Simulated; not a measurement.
# A frame of amorphous polyethylene (as short chains C12H26) from 300 K (76 atoms): where an added charge goes, part 2 of 4

Aim: add and remove one electron in a frame of amorphous polyethylene (as short chains C12H26) from 300 K (76 atoms), with atoms held and relaxed, and read trapping energy and localisation.

Kohn-Sham DFT, RPBE+D3(BJ), PAW (set soft_2), plane waves.

The cell: 24 C and 52 H. The network of contacts between molecules at the start is that of the classical potential that made the cell. Sampling is at Γ alone, for a cell whose shortest periodic width is 9 Å.

So far. Step 2 (Single point at the start): The r.m.s. force at the start is 0.87 eV/Å. Step 3 (Relaxation): The relaxation converged after 14 steps, 3.29 eV below its start, with a largest force component of 0.014 eV/Å.

### Step 4. Single point at the relaxed geometry

One more single point at the end of the walk gives the fuller output and checks the residual forces.

File input.yaml:

```yaml
crystal:
  lattice:
    - [8.88329, 0.0, 0.0]
    - [0.0, 8.88329, 0.0]
    - [0.0, 0.0, 8.88329]
  atoms:
    - { symbol: C, position: [0.65334, 0.82058, 0.57848] }
    - { symbol: C, position: [0.62841, 0.9631, 0.67198] }
    - { symbol: C, position: [0.6055, 0.93061, 0.83953] }
    - { symbol: C, position: [0.57775, 0.0727, 0.93355] }
    - { symbol: C, position: [0.56608, 0.03954, 0.10221] }
    - { symbol: C, position: [0.52363, 0.17517, 0.20059] }
    [... 64 atom lines left out ...]
    - { symbol: H, position: [0.04571, 0.85146, 0.9624] }
    - { symbol: H, position: [0.22933, 0.04324, 0.06271] }
    - { symbol: H, position: [0.11438, 0.18816, 0.9929] }
    - { symbol: H, position: [0.90208, 0.10249, 0.16013] }
    - { symbol: H, position: [0.06443, 0.14603, 0.26795] }
    - { symbol: H, position: [0.01641, 0.95567, 0.23092] }
kpoints:
  mp_grid: { grid: [1, 1, 1] }
hamiltonian:
  xc: rpbe
  dispersion: d3bj
scf:
  occupations: { method: fixed }
output:
  forces: true
  stress: true
  populations: true
  dos:
    method: { smearing: { sigma: 0.15 } }
    de: 0.1
    projected: { site_lists: { C: [C], H: [H] } }
  eigenvalues: true
  write_density: true
  write_potential: true
  volumetric_format: npy
  elf: true
```

On the command line:

```
$ dft run input.yaml --threads 4 --pin off --max-ram 12288MiB --backend cpu --events-out ev --progress --plain --runs-dir out
```

Numbers of over 12 decimals in the logs are rounded to 6 here.

Log:

```text
[...]
Crystal: 76 atoms, lattice volume = 701.006 Å³
Basis set: ecut = 420 eV, 13613 PW (Γ), exchange–correlation on 120×120×120 points (8 copies of the dense FFT grid, shifted against one another)
Bands: 150, of which v1, the nominal top of the filled ones, is band 74 counted from 1 (73 counted from 0)
Symmetry: 1 space group operations
[...]
k-points: 1
[...]
SCF iter   1: F=—  HF=-6909.492164 eV  |F-HF|=—  |Δ(HF+E_count)|=         —  Δρ=6.09e-3  dr2=1.81e-1  ethr=1.77e-3  ⟨swp⟩=4.0  Hψ=517  notcnv=0  defer=74
[...]
SCF iter   8: F=-6909.507216 eV  HF=-6909.507216 eV  |F-HF|=1.70e-8  |Δ(HF+E_count)|=   8.34e-8  Δρ=1.44e-6  dr2=1.66e-8  ethr=6.76e-11  ⟨swp⟩=22.0  Hψ=1373  notcnv=0
SCF 1 converged in 8 iterations: F = -6909.507216 eV  dr2 = 1.66e-8
[...]
WARN: The input density's exchange-correlation potential varies sharply where the density is thin. Do not read a vacuum level from v_tot or v_xc, or from such a field of the output density. On a cell that repeats whose density bears no net charge and no dipole along the vacuum's axis use v_es (v_loc + v_h of the components); [...]
SCF converged after 8 iterations
Free energy (F): -6909.507216 eV
[...]
Internal energy: -6909.507216 eV  (E = F + TS)
E sigma→0 (E₀):  -6909.507216 eV
Fermi energy:    -2.426669 eV
[...]
--- Forces (eV/Å), atoms counted from 1 ---
  atom   1  C      0.00062909    -0.00386775     0.00090657
  atom   2  C     -0.00181266     0.00423817    -0.00234171
  atom   3  C      0.00306872    -0.00145808     0.00208635
  atom   4  C     -0.00110379     0.00205513    -0.00357247
  atom   5  C     -0.00357505    -0.00442585     0.00515306
  atom   6  C      0.00642000    -0.00769532    -0.00604405
  atom   7  C     -0.00475364     0.00374272     0.00652559
  atom   8  C      0.00132515     0.00659397     0.00084836
  atom   9  C      0.00336479    -0.00106341    -0.00416894
  atom  10  C     -0.00155200    -0.00106019     0.00611336
  atom  11  C     -0.00126202    -0.00104106     0.00088953
  atom  12  C     -0.00009716     0.00084391    -0.00351805
  atom  13  H      0.00051830     0.00126868    -0.00006338
  atom  14  H     -0.00235070     0.00231687    -0.00212836
[...]
atom  75  H      0.00307573     0.00155493     0.00467715
  atom  76  H     -0.00016530    -0.00828905     0.00128583
  max |Σ_I F_I| component: 2.45e-5 eV/Å
--- Stress (GPa, compression-positive) ---
       -0.034197       0.008444       0.006209
        0.008444      -0.099963      -0.019163
        0.006209      -0.019162      -0.164571
  P = ⅓ Tr σ = -0.0996 GPa (-0.996 kbar)
--- Band table (eV) ---
[...]
--- Löwdin populations: 76 sites ---
  site symbol       q [e]
     0      C      4.4351
     1      C      4.2458
     2      C      4.2530
[...]
75      H      0.8276
  spilling = 0.012321 (of n_electrons = 148.000000)
```

Wall time 4.5 s (4 threads of Intel Xeon at 2.80GHz (Skylake/Cascade Lake), shared host); peak memory 0.7 GiB.

The program notes that the exchange-correlation potential is rough where the density is thin.

The run gave:

```
free energy                                      : -6909.5072 eV
free energy per atom                             : -90.9146 eV/atom
SCF cycles                                       : 8
pressure                                         : -0.09958 GPa
r.m.s. force component                           : 0.00421 eV/Å
longest force                                    : 0.01763 eV/Å
Fermi energy                                     : -2.427 eV
gap (highest filled to lowest empty level) : 6.457 eV
spilling of the projection                       : 0.01232
```

Löwdin charges by element (they lack the spilled electrons, 0.024 e an atom on average):

| element | coordination | atoms | mean charge (e) | spread | least | most |
| --- | --- | --- | --- | --- | --- | --- |
| C | all | 24 | -0.281 | 0.0687 | -0.437 | -0.241 |
| H | all | 52 | 0.165 | 0.0066 | 0.155 | 0.183 |

Density of states as counts of states in windows of 1 eV (from the Fermi level), total and the larger projections:

```
from (eV)  to (eV)  total   C p   H s  C s
      -10       -9    4.3   1.0   1.1  2.1
       -9       -8    4.2   1.1   1.2  1.8
       -8       -7   12.2   4.0   4.1  3.9
       -7       -6    4.3   1.5   1.5  1.2
       -6       -5    2.2   1.5   0.6  0.0
       -5       -4   10.7   7.6   2.8  0.1
       -4       -3   18.3  13.8   4.1  0.2
       -3       -2   17.6  12.5   4.7  0.2
       -2       -1   21.6  13.9   7.4  0.2
       -1        0   28.7  18.0  10.4  0.2
        0        1    0.8   0.8   0.1  0.0
        1        5    0.0   0.0   0.0  0.0
```

With fixed occupations the program's Fermi level is the highest filled level; weight inside the gap is the broadening of levels at its edges.

Between -14 and -10 eV lie 23 more states.

The levels nearest the highest filled one (over half full), pooled over k-points and spins:

```csv
level less the highest filled one (eV),occupation
-0.458,2
-0.434,2
-0.285,2
-0.173,2
-0.159,2
0,2
6.46,0
6.76,0
7.17,0
7.32,0
7.44,0
7.59,0
```

Valence density in the ac plane at fractional y = 0.362, with atoms of C and H within 0.2 Å of it. It is the smooth field of the valence electrons, not physical close to the nuclei.

Values in e/Å³, 13 rows by 16 columns, each cell a mean:
```
0.0 0.0 0.1 0.2 1.0 1.0 0.1 0.0 0.0 0.0 0.0 0.0 0.0 0.0 0.1 0.0
0.1 0.0 0.1 0.2 0.4 0.3 0.1 0.0 0.0 0.0 0.0 0.0 0.1 0.2 0.7 0.5
0.1 0.0 0.0 0.0 0.1 0.3 0.3 0.1 0.1 0.0 0.0 0.4 0.9 1.0 1.6 0.8
0.1 0.0 0.0 0.0 0.1 0.8 0.7 0.2 0.0 0.0 0.0 0.4 0.9 1.3 1.4 0.6
0.8 0.3 0.0 0.0 0.1 0.4 0.3 0.1 0.0 0.0 0.0 0.1 0.2 0.7 1.5 1.2
1.4 0.6 0.1 0.0 0.0 0.0 0.0 0.0 0.0 0.2 0.4 0.3 0.2 0.7 1.6 1.5
0.2 0.1 0.0 0.0 0.0 0.0 0.0 0.0 0.1 0.4 1.4 1.3 0.9 1.2 1.2 0.5
0.0 0.0 0.0 0.0 0.0 0.0 0.0 0.0 0.1 0.5 1.3 1.1 0.8 1.2 1.3 0.3
0.0 0.0 0.0 0.0 0.0 0.0 0.0 0.1 0.4 0.7 0.8 0.3 0.2 0.5 1.1 0.3
0.0 0.0 0.0 0.0 0.0 0.0 0.0 0.1 0.4 1.1 1.1 0.3 0.1 0.1 0.1 0.0
0.0 0.0 0.0 0.0 0.0 0.0 0.0 0.0 0.3 1.2 1.3 0.5 0.2 0.0 0.0 0.0
0.0 0.0 0.0 0.0 0.0 0.0 0.0 0.0 0.3 1.3 1.1 0.3 0.1 0.0 0.0 0.0
0.0 0.0 0.0 0.1 0.3 0.3 0.1 0.0 0.1 0.6 0.4 0.1 0.0 0.0 0.0 0.0
```
Columns run along a (8.9 Å), rows up along c (8.9 Å). Atoms in or near the plane, at fractional coordinates: C at (0.92, 0.59), H at (0.60, 0.07), H at (0.89, 0.35), H at (0.05, 0.59), H at (0.93, 0.84), H at (0.75, 0.76), H at (0.36, 0.69), H at (0.30, 0.96).

ELF in the ac plane at fractional y = 0.362, with atoms of C and H within 0.2 Å of it. It is the smooth field of the valence electrons, not physical close to the nuclei.

Ten even steps from '_' (0.00 × 1e-1) to '@' (9.98 × 1e-1), each cell a mean:
```
________..++@@@@@@@@==____..==++==..______..--==::
::____..::++%%@@@@%%::__________________..==%%@@%%
++____::----++##**--________________::::::##@@@@@@
##..__::--::::::::::....::::____..++%%##++##@@@@@@
**..____..____..--==----====..__--@@@@@@####@@@@@@
::__________..==##%%**====--..__==@@@@@@%%++**##**
..__________--%%@@@@@@++::..____--%%@@@@##++****==
==++**::____++@@@@@@@@**..________::++++++##@@%%++
@@@@@@##..__--@@@@@@@@++______..________--####++**
@@@@@@@@--__..**@@@@**..____::----..____--++==..**
@@@@@@@@--____..----..____..--++++==::::==####++##
**%%%%##::________________..==****++++****##%%##++
..::--::__________________..--++==--**%%**++**++::
______________________..__..--**++==**##****%%##--
::________________..--==----==####**====**@@@@@@%%
++________________..==##**++++****==::..++@@@@@@@@
--________....______::++++++++****--____::%%@@@@@@
________..--::________..::==##@@%%++::____::**##==
________::==--__________..--##%%##**++==..____..__
________..::..__________..--**++++++####++..______
________________________..++%%%%##++++**++::______
________________________::%%@@@@@@**----::________
__________..==##**--____::%%@@@@@@**::____________
__________==@@@@@@%%::__..##@@@@@@++..____________
```
Columns run along a (8.9 Å), rows up along c (8.9 Å). Atoms in or near the plane, at fractional coordinates: C at (0.92, 0.59), H at (0.60, 0.07), H at (0.89, 0.35), H at (0.05, 0.59), H at (0.93, 0.84), H at (0.75, 0.76), H at (0.36, 0.69), H at (0.30, 0.96).

The highest filled and lowest empty levels differ by 6.46 eV (at Γ alone); a semilocal functional tends to put such gaps too low. In a disordered cell it changes from sample to sample, and tail or defect levels can set it. Mean Löwdin charges: C -0.28, H +0.16 e (they miss 1.2 % of the electrons, so they add up to more than the cell's charge). The largest share in the top eV of filled states is C p (64 % of the projected weight), and in the lowest eV of empty states H s (55 % of the projected weight).

### Step 5. An extra electron, atoms held

The electron count changes by one with the atoms held: a vertical process, on a uniform background, with spin and a narrow Fermi–Dirac smearing. Its energy against the neutral cell hangs on the program's zero of potential.

File input.yaml:

```yaml
crystal:
  lattice:
    - [8.88329, 0.0, 0.0]
    - [0.0, 8.88329, 0.0]
    - [0.0, 0.0, 8.88329]
  atoms:
    [... the 76 atom lines of step 4 ...]
total_charge: -1
kpoints:
  mp_grid: { grid: [1, 1, 1] }
hamiltonian:
  xc: rpbe
  dispersion: d3bj
scf:
  occupations: { method: fermi_dirac, width: 0.01 }
  lower_state_search: "off"
output:
  forces: true
  stress: true
  populations: true
  dos:
    method: { smearing: { sigma: 0.1 } }
    de: 0.1
    projected: { site_lists: { C: [C], H: [H] } }
  eigenvalues: true
  write_density: true
  write_potential: true
  volumetric_format: npy
magnetization:
  spin_polarized: true
  initial_magnetization: 1
```

Log:

```text
[...]
Crystal: 76 atoms, lattice volume = 701.006 Å³
Basis set: ecut = 420 eV, 13613 PW (Γ), exchange–correlation on 120×120×120 points (8 copies of the dense FFT grid, shifted against one another)
Bands: 151, of which v1, the nominal top of the filled ones, is band 75 counted from 1 (74 counted from 0)
Symmetry: 1 space group operations
[...]
k-points: 1
[...]
Starting moments: Σ|m| = 1 μB on 76 of 76 sites
[...]
SCF iter   1: F=—  HF=-6937.578473 eV  |F-HF|=—  |Δ(HF+E_count)|=         —  Δρ=5.63e-2 (↑5.54e-2 ↓5.63e-2)  dr2=1.00e2  dr2_m=6.49e-3  M=0.639 μB ∫|m|=0.652 μB  β_m=0.30  ethr=3.10e-3  ⟨swp⟩=6.0  Hψ=1426  notcnv=0  defer=22
[...]
spin=Collinear: Resta preconditioning applied to the charge; magnetization (m = ρ↑ − ρ↓) channel mixes plain (no charge-response kernel on spin).
SCF iter   2: F=—  HF=-6916.308942 eV  |F-HF|=—  |Δ(HF+E_count)|=    2.13e1  Δρ=3.61e-2 (↑3.54e-2 ↓3.61e-2)  dr2=3.53e1  dr2_m=4.48e-3  M=0.852 μB ∫|m|=0.863 μB  β_m=0.30  ethr=3.10e-3  ⟨swp⟩=3.0  Hψ=518  notcnv=0  defer=142
[...]
SCF iter   7: F=—  HF=-6905.528182 eV  |F-HF|=—  |Δ(HF+E_count)|=   2.22e-2  Δρ=5.71e-4 (↑5.71e-4 ↓3.26e-4)  dr2=4.89e-3  dr2_m=9.21e-4  M=0.999 μB ∫|m|=1.020 μB  β_m=0.30  ethr=1.75e-5  ⟨swp⟩=4.0  Hψ=296  notcnv=0  defer=142
[...]
spin-set hold released at iteration 7 (site moments contracting): the magnetisation degrees of freedom join the quasi-Newton model from the next iteration; the mixer history was flushed
SCF iter   8: F=—  HF=-6905.532517 eV  |F-HF|=—  |Δ(HF+E_count)|=   4.34e-3  Δρ=5.61e-4 (↑5.61e-4 ↓2.23e-4)  dr2=9.29e-3  dr2_m=7.46e-4  M=0.999 μB ∫|m|=1.022 μB  β_m=0.65  ethr=3.28e-6  ⟨swp⟩=3.5  Hψ=237  notcnv=0  defer=142
[...]
SCF iter  21: F=-6905.540535 eV  HF=-6905.540535 eV  |F-HF|=2.88e-9  |Δ(HF+E_count)|=   5.10e-8  Δρ=2.31e-7 (↑2.31e-7 ↓1.78e-7)  dr2=1.29e-9  dr2_m=9.61e-11  M=0.978 μB ∫|m|=1.004 μB  ethr=1.88e-11  ⟨swp⟩=7.0  Hψ=1452  notcnv=0
SCF 1 converged in 21 iterations: F = -6905.540535 eV  dr2 = 1.29e-9
[...]
SCF converged after 21 iterations
Magnetization: 0.9781 μB (74.9891 up, 74.0109 down)
Absolute magnetization: 1.0037 μB (∫|ρ↑−ρ↓|, with the PAW one-centre terms)
[...]
Per-site moments (μB) at R_I (Å): [(0.00346742, 0.452832), (0.000979123, 0.453974), (0.00343234, 0.453961), (0.000911759, 0.453468), (0.00361302, 0.454142), [...]
Free energy (F): -6905.540535 eV
[...]
Internal energy: -6905.539329 eV  (E = F + TS)
E sigma→0 (E₀):  -6905.539932 eV
Entropy (-TS):   -0.001205 eV (-0.016 meV/atom)
Fermi energy:    3.842707 eV
[...]
--- Forces (eV/Å), atoms counted from 1 ---
  atom   1  C     -0.03622521     0.04679213     0.06736590
  atom   2  C     -0.05173283    -0.03009633     0.01460703
  atom   3  C     -0.00712006     0.03198316     0.04009701
  atom   4  C     -0.04910757    -0.00013073    -0.03631272
  atom   5  C      0.00122438     0.04003828     0.03753670
  atom   6  C     -0.04503150    -0.04335636    -0.06017683
  atom   7  C     -0.00516610    -0.05016143     0.13587048
  atom   8  C      0.00079718    -0.05163886     0.01255950
  atom   9  C     -0.01113503    -0.04791746    -0.05482423
  atom  10  C      0.04813986    -0.00673875     0.15816568
  atom  11  C     -0.16872814     0.01119815    -0.00709068
  atom  12  C      0.01500668    -0.03585705    -0.20968064
  atom  13  H     -0.00873565    -0.00588586     0.01286467
  atom  14  H     -0.03226910     0.01285168    -0.01373227
[...]
atom  75  H      0.03492268     0.09702265     0.03706518
  atom  76  H     -0.08050203    -0.05699233    -0.02380527
  max |Σ_I F_I| component: 1.29e-5 eV/Å
--- Stress (GPa, compression-positive) ---
       -0.135227       0.055794      -0.046482
        0.055794      -0.222998      -0.133852
       -0.046482      -0.133851      -0.299296
  P = ⅓ Tr σ = -0.2192 GPa (-2.192 kbar)
--- Band table (eV) ---
[...]
--- Löwdin populations: 76 sites ---
  site symbol       q [e]    m [muB]
     0      C      4.4498     0.0153
     1      C      4.2540     0.0043
     2      C      4.2648     0.0117
[...]
75      H      0.8398     0.0192
  spilling = 0.014664 (of n_electrons = 149.000000)
```

Elapsed: 13 s, on 4 threads; peak memory 0.98 GiB.

An extra electron, atoms held: the energy stands 3.97 eV above that of the reference, with a moment of 0.98 μB.

The levels nearest the highest filled one (over half full), pooled over k-points and spins:

```csv
level less the highest filled one (eV),occupation
-6.45,1
-6.32,1
-6.31,1
0,0.989
0.0901,0.011
0.294,0
0.325,0
0.796,0
```

Spin density in the ac plane at fractional y = 0.362, with atoms of C and H within 0.2 Å of it.

Ten even steps from '0' (-0.04 × 1e-2 e/Å³) to '9' (1.21 × 1e-2 e/Å³), each cell a mean:
```
2100000000001111111112232
2100001000000111111111222
1100001000000011111000122
0000000000000001100000000
0000000000000000000023200
0000000000000000000022210
0000000000000000000000000
0001111110000000000001000
0011111221000000000014511
0012222221000000000026943
0012222221100000100023212
0012222221100001320011011
0012222221100001320000110
0011223222110000000001210
0112222222111001000000000
1112222222111023210000011
2112222221110024210001222
2211222211100001000011222
2211111111000000010012222
2111111110000001430012222
2110000000000002520012232
2110000000000000100112333
2100000000000000000122332
2100000000001111111122332
```
Columns run along a (8.9 Å), rows up along c (8.9 Å). Atoms in or near the plane, at fractional coordinates: C at (0.92, 0.59), H at (0.60, 0.07), H at (0.89, 0.35), H at (0.05, 0.59), H at (0.93, 0.84), H at (0.75, 0.76), H at (0.36, 0.69), H at (0.30, 0.96).

[end of part 2 of 4]

[Logs are printed without paths, hosts, clocks, repeated set-up lines and the standing remarks that a program may print on its own settings, such as how far it seeks lower states.]

[Hosts, paths, dates, database ids (printed as entryN), source tags and the programs' standing remarks are cut or masked in the printed files.]
